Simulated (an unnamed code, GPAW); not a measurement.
**In2S2 monolayer: converging a work function**

Wanted: a convergence study on the slab In2S2 monolayer. Where a layer proves gapped, the work function hangs on where the smearing puts the Fermi level, and the band edges take its place.

Method: unnamed-code plane waves; layer without images along its normal, relaxation of atoms and in-plane cell, in the first sound run; inputs show where later runs differ, in GPAW 26.7.0 and the unnamed code.

## (1) Set-up

The cell holds 4 atoms: 2 S and 2 In. Its edges and angles: a = 3.900 Å, b = 3.900 Å, c = 19.013 Å, α = 90.0°, β = 90.0°, γ = 120.0°. Vacuum lies along c.

Coordinates:

```cif
data_structure
_symmetry_space_group_name_H-M 'P 1'
_symmetry_Int_Tables_number 1
_cell_length_a 3.9000
_cell_length_b 3.9000
_cell_length_c 19.0126
_cell_angle_alpha 90.000
_cell_angle_beta 90.000
_cell_angle_gamma 120.000
_cell_volume 250.44
loop_
_atom_site_label
_atom_site_type_symbol
_atom_site_fract_x
_atom_site_fract_y
_atom_site_fract_z
_atom_site_occupancy
S1 S 0.33333 0.66667 0.36818 1
In2 In 0.00000 0.00000 0.42531 1
In3 In 0.00000 0.00000 0.57469 1
S4 S 0.33333 0.66667 0.63182 1
```

## (2) Relaxation

Forces are removed first; all later runs use this geometry.

Contents of input.yaml:

```yaml
crystal:
  lattice:
    - [3.9, 0.0, 0.0]
    - [-1.95, 3.3774990748, 0.0]
    - [0.0, 0.0, 19.0125560965]
  atoms:
    - { symbol: S, position: [0.3333333333, 0.6666666667, 0.3681777434] }
    - { symbol: In, position: [0.0, 0.0, 0.4253125149] }
    - { symbol: In, position: [0.0, 0.0, 0.5746874851] }
    - { symbol: S, position: [0.3333333333, 0.6666666667, 0.6318222566] }
  periodic: [true, true, false]
kpoints:
  mp_grid: { grid: [9, 9, 1] }
hamiltonian:
  xc: pbe
scf:
  occupations: { method: fermi_dirac, width: 0.05 }
relax:
  f_tol: 0.01
  max_steps: 90
  cell: {}
```

Command:

```bash
$ dft run input.yaml --threads 2 --pin off --max-ram 4096MiB --backend cpu --events-out ev --progress --plain --runs-dir out
```

Numbers of over 12 decimals in the logs are rounded to 6 here.

The log of the run:

```text
Warning: crystal.periodic: the lattice vector that does not repeat stood 0.000° off the slab's normal, 19.013 Å along it as the deck builds it. The run solves the slab on a vector along the normal, 33.825 Å long, with every atom where it was (on the deck's vector they left 14.00 Å outside them, and the widest stretch free of ions among them is 2.84 Å). A fractional position that the run reports is one of the run's ce [...]
crystal.periodic: the lattice vector that does not repeat stood 0.000° off the slab's normal, 19.013 Å along it as the deck builds it. The run solves the slab on a vector along the normal, 33.825 Å long, with every atom where it was (on the deck's vector they left 14.00 Å outside them, and the widest stretch free of ions among them is 2.84 Å). A fractional position that the run reports is one of the run's cell, which [...]
Engine: dft, x86_64-unknown-linux-gnu
Pseudopotentials: kind: paw
Pseudopotential: S, paw, valence charge 6, recommended cutoff 420 eV (normal), S.paw
Pseudopotential: In, paw, valence charge 13, recommended cutoff 420 eV (normal), In.paw
Functional definition: PBE
  parameter kappa = 0.804
  parameter beta = 0.066725
  exchange = pbe_x(kappa = kappa, mu = beta*pi^2/3)
  correlation = pbe_c(beta = beta)
Crystal: 4 atoms, lattice volume = 445.553 Å³
Basis set: ecut = 420 eV, 8777 PW (Γ), exchange–correlation on 54×54×480 points (8 copies of the dense FFT grid, shifted against one another)
Bands: 23, of which v1, the nominal top of the filled ones, is band 19 counted from 1 (18 counted from 0)
Symmetry: 12 space group operations
Space group: P-6m2 (ITA 187), of the structure as read, at distance tolerance 7.6e-5 Å
k-points: 12 of 81 (time reversal used)
Non-local potential: S, projectors of the file, l = 0: 2, l = 1: 2, l = 2: 2
Non-local potential: In, projectors of the file, l = 0: 2, l = 1: 2, l = 2: 2, l = 3: 2
PAW form: soft (Blöchl's): semilocal exchange-correlation on the pseudo side does not see the compensation charge
PAW one-centre angular grid: S, 110 points (default); XC on 64 Gauss nodes
PAW one-centre angular grid: In, 590 points (default); XC on 64 Gauss nodes
Initial density: superposition of atomic densities (neutral atoms: chi_scale 0, normalization atom), corrected by the library's trained network
Initial wavefunctions: pseudopotential atomic-orbital guess
Functional: x = pbe(κ = 0.804, μ = 0.219515), c = pbe(β = 0.066725)
SCF iter   1: F=—  HF=-13001.870418 eV  |F-HF|=—  |Δ(HF+E_count)|=         —  Δρ=1.05e-3  dr2=9.53e-3  ethr=1.77e-3  ⟨swp⟩=11.6  Hψ=1983  notcnv=0
preconditioner: auto → Resta (q_TF=auto, 1.810 Å⁻¹)  ε∞=1.6  [insulator: Δε(μ)=1.497 eV  Ē_g=13.483 eV  σ=0.050 eV  W_gap=1.00  n_scr=18 (ndim 8)  ℏωp=10.8 eV  f_vac=0.741  D(μ)=0.00/eV (n_scr^D=0)  ε∞_Penn≈1.6  vacuum switching on, ρ_ref=1.3e-2 e/Å³]
SCF iter   2: F=—  HF=-13001.870593 eV  |F-HF|=—  |Δ(HF+E_count)|=   1.75e-4  Δρ=3.62e-4  dr2=2.49e-3  ethr=2.51e-5  ⟨swp⟩=3.8  Hψ=907  notcnv=0
SCF iter   3: F=—  HF=-13001.870508 eV  |F-HF|=—  |Δ(HF+E_count)|=   8.48e-5  Δρ=2.12e-4  dr2=2.76e-4  ethr=6.56e-6  ⟨swp⟩=3.1  Hψ=516  notcnv=0
SCF iter   4: F=—  HF=-13001.870911 eV  |F-HF|=—  |Δ(HF+E_count)|=   4.04e-4  Δρ=7.89e-5  dr2=3.54e-5  ethr=7.26e-7  ⟨swp⟩=3.2  Hψ=572  notcnv=0
SCF iter   5: F=—  HF=-13001.871069 eV  |F-HF|=—  |Δ(HF+E_count)|=   1.58e-4  Δρ=1.99e-5  dr2=2.07e-6  ethr=9.30e-8  ⟨swp⟩=3.0  Hψ=487  notcnv=0
SCF iter   6: F=-13001.871076 eV  HF=-13001.871076 eV  |F-HF|=1.68e-7  |Δ(HF+E_count)|=   6.30e-6  Δρ=4.44e-6  dr2=7.44e-8  ethr=2.63e-10  ⟨swp⟩=5.5  Hψ=1766  notcnv=0
SCF 1 converged in 6 iterations: F = -13001.871076 eV  dr2 = 7.44e-8
  greatest PAW one-centre occupation: 0.982 electrons in one spin orbital (limit 2), on the In atom at site 2 (counted from 0), in its partial waves of l = 2
relax step   1: F+E_penalty+E_count = -13001.87107573 eV  Δ(F+E_penalty+E_count) = +0.000e0 eV  max|allowed force component| = 7.237e-1 eV/Å  Δτ_max = 0.0000 Å  P = +2.538 N/m  Ω = 445.553 Å³  fix = [c, alpha, beta]  reactions: c +0.000 N/m  (6 SCF iters, dr2 threshold 1.00e-7 eV, accepted)
Crystal: 4 atoms, lattice volume = 446.055 Å³
Basis set: ecut = 420 eV, 8801 PW (Γ), exchange–correlation on 54×54×480 points (8 copies of the dense FFT grid, shifted against one another)
Initial density: handed on by an earlier stage of this run
Initial wavefunctions: those handed on with the density
iter 1 solved again at ethr=1.89e-4 eV; its pass at ethr=3.10e-3 eV (dr2=7.20e-2 eV) is discarded
SCF iter   1: F=—  HF=-13001.946479 eV  |F-HF|=—  |Δ(HF+E_count)|=         —  Δρ=2.28e-3  dr2=6.97e-2  ethr=1.89e-4  ⟨swp⟩=2.2  Hψ=2122  notcnv=0
preconditioner: auto → Resta (q_TF=auto, 1.810 Å⁻¹)  ε∞=1.7  [insulator: Δε(μ)=1.807 eV  Ē_g=13.236 eV  σ=0.050 eV  W_gap=1.00  n_scr=18 (ndim 8)  ℏωp=10.8 eV  f_vac=0.736  D(μ)=0.00/eV (n_scr^D=0)  ε∞_Penn≈1.7  vacuum switching on, ρ_ref=1.3e-2 e/Å³]
SCF iter   2: F=—  HF=-13001.934345 eV  |F-HF|=—  |Δ(HF+E_count)|=   1.21e-2  Δρ=1.47e-3  dr2=2.25e-2  ethr=1.83e-4  ⟨swp⟩=4.7  Hψ=637  notcnv=0
SCF iter   3: F=—  HF=-13001.930302 eV  |F-HF|=—  |Δ(HF+E_count)|=   4.04e-3  Δρ=7.03e-4  dr2=3.42e-3  ethr=5.91e-5  ⟨swp⟩=3.9  Hψ=690  notcnv=0
SCF iter   4: F=—  HF=-13001.929683 eV  |F-HF|=—  |Δ(HF+E_count)|=   6.18e-4  Δρ=2.49e-4  dr2=3.29e-4  ethr=9.00e-6  ⟨swp⟩=2.1  Hψ=377  notcnv=0
SCF iter   5: F=—  HF=-13001.929703 eV  |F-HF|=—  |Δ(HF+E_count)|=   1.97e-5  Δρ=5.66e-5  dr2=9.83e-6  ethr=8.65e-7  ⟨swp⟩=2.8  Hψ=591  notcnv=0
SCF iter   6: F=—  HF=-13001.929707 eV  |F-HF|=—  |Δ(HF+E_count)|=   3.63e-6  Δρ=1.63e-5  dr2=1.78e-6  ethr=2.59e-8  ⟨swp⟩=2.8  Hψ=623  notcnv=0
SCF iter   7: F=-13001.929706 eV  HF=-13001.929706 eV  |F-HF|=7.32e-8  |Δ(HF+E_count)|=   2.76e-7  Δρ=4.00e-6  dr2=1.55e-7  ethr=1.05e-9  ⟨swp⟩=6.8  Hψ=1359  notcnv=0
SCF 2 converged in 7 iterations: F = -13001.929706 eV  dr2 = 1.55e-7
  greatest PAW one-centre occupation: 0.982 electrons in one spin orbital (limit 2), on the In atom at site 1 (counted from 0), in its partial waves of l = 2
relax step   2: F+E_penalty+E_count = -13001.92970635 eV  Δ(F+E_penalty+E_count) = -5.863e-2 eV  max|allowed force component| = 3.962e-1 eV/Å  Δτ_max = 0.1223 Å  P = -0.357 N/m  Ω = 446.055 Å³  energy of the carried Pulay correction = -2.482e-5 eV  fix = [c, alpha, beta]  reactions: c +0.000 N/m  (7 SCF iters, dr2 threshold 4.00e-7 eV, accepted)
Crystal: 4 atoms, lattice volume = 449.372 Å³
Basis set: ecut = 420 eV, 8885 PW (Γ), exchange–correlation on 54×54×480 points (8 copies of the dense FFT grid, shifted against one another)
iter 1 solved again at ethr=1.60e-5 eV; its pass at ethr=3.10e-3 eV (dr2=6.08e-3 eV) is discarded
SCF iter   1: F=—  HF=-13001.944909 eV  |F-HF|=—  |Δ(HF+E_count)|=         —  Δρ=8.69e-4  dr2=6.19e-3  ethr=1.60e-5  ⟨swp⟩=2.2  Hψ=2265  notcnv=0
preconditioner: auto → Resta (q_TF=auto, 1.808 Å⁻¹)  ε∞=1.7  [insulator: Δε(μ)=1.674 eV  Ē_g=13.284 eV  σ=0.050 eV  W_gap=1.00  n_scr=18 (ndim 8)  ℏωp=10.8 eV  f_vac=0.738  D(μ)=0.00/eV (n_scr^D=0)  ε∞_Penn≈1.7  vacuum switching on, ρ_ref=1.3e-2 e/Å³]
SCF iter   2: F=—  HF=-13001.943456 eV  |F-HF|=—  |Δ(HF+E_count)|=   1.45e-3  Δρ=5.10e-4  dr2=1.72e-3  ethr=1.60e-5  ⟨swp⟩=2.2  Hψ=454  notcnv=0
SCF iter   3: F=—  HF=-13001.943141 eV  |F-HF|=—  |Δ(HF+E_count)|=   3.14e-4  Δρ=2.19e-4  dr2=3.87e-4  ethr=4.52e-6  ⟨swp⟩=3.0  Hψ=488  notcnv=0
SCF iter   4: F=—  HF=-13001.943151 eV  |F-HF|=—  |Δ(HF+E_count)|=   9.37e-6  Δρ=6.04e-5  dr2=2.50e-5  ethr=1.02e-6  ⟨swp⟩=2.3  Hψ=465  notcnv=0
SCF iter   5: F=—  HF=-13001.943150 eV  |F-HF|=—  |Δ(HF+E_count)|=   5.80e-7  Δρ=2.19e-5  dr2=1.68e-6  ethr=6.57e-8  ⟨swp⟩=3.2  Hψ=576  notcnv=0
SCF iter   6: F=-13001.943150 eV  HF=-13001.943150 eV  |F-HF|=1.48e-8  |Δ(HF+E_count)|=   1.87e-7  Δρ=4.16e-6  dr2=6.94e-8  ethr=1.05e-9  ⟨swp⟩=6.2  Hψ=1376  notcnv=0
SCF 3 converged in 6 iterations: F = -13001.943150 eV  dr2 = 6.94e-8
relax step   3: F+E_penalty+E_count = -13001.94315008 eV  Δ(F+E_penalty+E_count) = -1.344e-2 eV  max|allowed force component| = 8.700e-2 eV/Å  Δτ_max = 0.0249 Å  P = +0.098 N/m  Ω = 449.372 Å³  energy of the carried Pulay correction = -1.882e-4 eV  fix = [c, alpha, beta]  reactions: c +0.000 N/m  (6 SCF iters, dr2 threshold 4.00e-7 eV, accepted)
[...]
relax step   4: F+E_penalty+E_count = -13001.94421220 eV  Δ(F+E_penalty+E_count) = -1.062e-3 eV  max|allowed force component| = 1.144e-2 eV/Å  Δτ_max = 0.0162 Å  P = +0.066 N/m  Ω = 450.223 Å³  energy of the carried Pulay correction = -2.299e-4 eV  fix = [c, alpha, beta]  reactions: c +0.000 N/m  (5 SCF iters, dr2 threshold 4.00e-7 eV, accepted)
[...]
relax step   5: F+E_penalty+E_count = -13001.94424045 eV  Δ(F+E_penalty+E_count) = -2.825e-5 eV  max|allowed force component| = 7.195e-4 eV/Å  Δτ_max = 0.0017 Å  P = +0.004 N/m  Ω = 450.658 Å³  energy of the carried Pulay correction = -2.512e-4 eV  fix = [c, alpha, beta]  reactions: c +0.000 N/m  (5 SCF iters, dr2 threshold 8.18e-9 eV, accepted)
Initial wavefunctions: pseudopotential atomic-orbital guess (no wavefunctions were taken with the density)
iter 1 solved again at ethr=1.69e-7 eV; its pass at ethr=3.10e-3 eV (dr2=6.41e-5 eV) is discarded
SCF iter   1: F=—  HF=-13001.944385 eV  |F-HF|=—  |Δ(HF+E_count)|=         —  Δρ=8.88e-6  dr2=6.66e-8  ethr=1.69e-7  ⟨swp⟩=5.1  Hψ=3263  notcnv=0
SCF iter   2: F=—  HF=-13001.944456 eV  |F-HF|=—  |Δ(HF+E_count)|=   7.07e-5  Δρ=3.92e-6  dr2=1.60e-8  ethr=1.75e-10  ⟨swp⟩=4.3  Hψ=940  notcnv=0
SCF iter   3: F=—  HF=-13001.944463 eV  |F-HF|=—  |Δ(HF+E_count)|=   7.11e-6  Δρ=1.55e-6  dr2=5.78e-9  ethr=4.21e-11  ⟨swp⟩=2.9  Hψ=561  notcnv=0
SCF iter   4: F=—  HF=-13001.944465 eV  |F-HF|=—  |Δ(HF+E_count)|=   2.00e-6  Δρ=4.89e-7  dr2=3.23e-9  ethr=1.52e-11  ⟨swp⟩=3.6  Hψ=586  notcnv=0
SCF iter   5: F=—  HF=-13001.944466 eV  |F-HF|=—  |Δ(HF+E_count)|=   2.90e-7  Δρ=7.58e-8  dr2=2.06e-11  ethr=8.50e-12  ⟨swp⟩=2.8  Hψ=510  notcnv=0
SCF iter   6: F=-13001.944466 eV  HF=-13001.944466 eV  |F-HF|=4.51e-10  |Δ(HF+E_count)|=   8.77e-9  Δρ=2.21e-8  dr2=1.57e-12  ethr=1.00e-12  ⟨swp⟩=8.9  Hψ=1839  notcnv=0
SCF 6 converged in 6 iterations: F = -13001.944466 eV  dr2 = 1.57e-12
relax step   6: F+E_penalty+E_count = -13001.94446556 eV  Δ(F+E_penalty+E_count) = -2.251e-4 eV  max|allowed force component| = 6.757e-4 eV/Å  Δτ_max = 0.0000 Å  P = +0.002 N/m  Ω = 450.658 Å³  fix = [c, alpha, beta]  reactions: c +0.000 N/m  stress off target by 2.02e-3 N/m on what of the cell is left free  SCF on the basis re-selected at this cell (its energy is not comparable with the rows above)  (6 SCF iters)
basis re-selected at this cell: Δ(F+E_penalty+E_count) = -2.251e-4 eV, ΔP = -0.002 N/m vs the last step (what re-selecting the basis moved, of the pressure what is left beyond the Pulay correction that the steps carried, after the strain that the cell walked since its last selection, with what the two solves' SCF thresholds leave and, on support functions, any second-order correction that the steps lacked; it is no m [...]
SCF converged after 6 iterations
Free energy (F): -13001.944466 eV
Harris-Foulkes:  -13001.944466 eV  (|F-HF|=4.51e-10)
Internal energy: -13001.944466 eV  (E = F + TS)
E sigma→0 (E₀):  -13001.944466 eV
Entropy (-TS):   -0.000000 eV (-0.000 meV/atom)
Fermi energy:    -5.454561 eV
--- Per-component energies (eV) ---
  E_band       = -595.565112
  E_kinetic    = 696.802890
  E_local      = -63919.065381  (includes V_loc(G=0)·N_el)
  E_nonlocal   = 792.245366
  E_hartree    = 31412.026850
  E_xc         = -622.934712
  E_vxc        = -370.933951  (∫ρ·V_xc dr)
  E_paw        = -9511.778827  (= ΣΔE_a)
  E_vpaw       = -618.667798  (= ΣTr[D̂ρ^β])
  E_aug_tail   = 0.000055  (compensation charges beyond the density's cutoff)
  E_ewald      = 28150.759293
  E_smearing   = -0.000000  (= −TS)
  E_closure    = -0.000000  (closes the sum)
  Σ components = -13001.944466   (vs F -13001.944466, Δ=0.00e0)
--- Forces (eV/Å), atoms counted from 1 ---
  atom   1  S      0.00000000     0.00000000    -0.00067570
  atom   2  In     0.00000000    -0.00000000     0.00016572
  atom   3  In     0.00000000    -0.00000000    -0.00016572
  atom   4  S      0.00000000     0.00000000     0.00067570
  max |Σ_I F_I| component: 1.85e-17 eV/Å
--- 2D stress c σ (N/m, compression-positive) ---
        0.002017       0.000000       0.000000
        0.000000       0.002017       0.000000
        0.000000       0.000000       0.000000
  P = ½ c Tr σ = 0.0020 N/m
--- Relaxed structure (5 steps of the walk, 5 accepted, 1 SCFs on fresh bases) ---
  F+E_penalty+E_count = -13001.94446556 eV   max|allowed force component| = 6.757e-4 eV/Å   (the final SCF, on the basis selected at the relaxed cell)
  cell:  # Å, volume = 450.6576 Å³
    - [3.922278, 0.0, 0.0]
    - [-1.961139, 3.396793, 0.0]
    - [0.0, 0.0, 33.825112]
  atoms:
    - { symbol: S, position: [0.333333, 0.666667, 0.204498] }
    - { symbol: In, position: [0.0, -3.700743415524894e-17, 0.239257] }
    - { symbol: In, position: [0.0, -3.700743415524894e-17, 0.322827] }
    - { symbol: S, position: [0.333333, 0.666667, 0.357586] }
```

Elapsed: 26 s, on 2 threads of Intel Xeon Platinum 8559C (Emerald Rapids), shared host; peak memory 0.64 GiB.

Step by step:

```
step  energy less that of the first step (eV)  largest force component (eV/Å)  volume (Å³)
   1                                   0.0000                          0.7237       445.55
   2                                  -0.0586                          0.3962       446.05
   3                                  -0.0721                          0.0870       449.37
   4                                  -0.0731                          0.0114       450.22
   5                                  -0.0732                          0.0007       450.66
  6*                                  -0.0734                          0.0007       450.66
```

Relaxation steps marked * repeat the geometry before them on a plane-wave basis chosen anew for their cell, so energy and pressure can jump there.

Forces are held to the 12 operations that the run works with; a distortion that breaks them can't arise in this run.

```csv
cell as run,before,after,change
a (Å),3.900,3.922,+0.6 %
b (Å),3.900,3.922,+0.6 %
```

The atoms that moved most (Å, along periodic axes as changes of fractional coordinates times the final cell, across vacuum about the mean position):

| atom | dx | dy | dz | length |
| --- | --- | --- | --- | --- |
| S4 | 0.000 | 0.000 | 0.083 | 0.083 |
| S1 | 0.000 | 0.000 | -0.083 | 0.083 |
| In3 | 0.000 | 0.000 | -0.007 | 0.007 |
| In2 | 0.000 | 0.000 | 0.007 | 0.007 |

Final coordinates:

```xyz
4
Lattice="3.9223 0.0000 0.0000 -1.9611 3.3968 0.0000 0.0000 0.0000 33.8251" Properties=species:S:1:pos:R:3
S     0.0000    2.2645    6.9172
In    0.0000    0.0000    8.0929
In    0.0000    0.0000   10.9197
S     0.0000    2.2645   12.0954
```

This step gave:

```yaml
free_energy: -13001.9445 eV
gap_by_band_count: 1.651 eV
symmetry_operations: 12
```

The relaxation lowered the energy of the cell by 0.0734 eV.

(Continued in part 2 of 3.)

[Logs are printed without paths, hosts, clocks, repeated set-up lines and the standing remarks that a program may print on its own settings, such as how far it seeks lower states.]

[Hosts, paths, dates, database ids (printed as entryN), source tags and the programs' standing remarks are cut or masked in the printed files.]
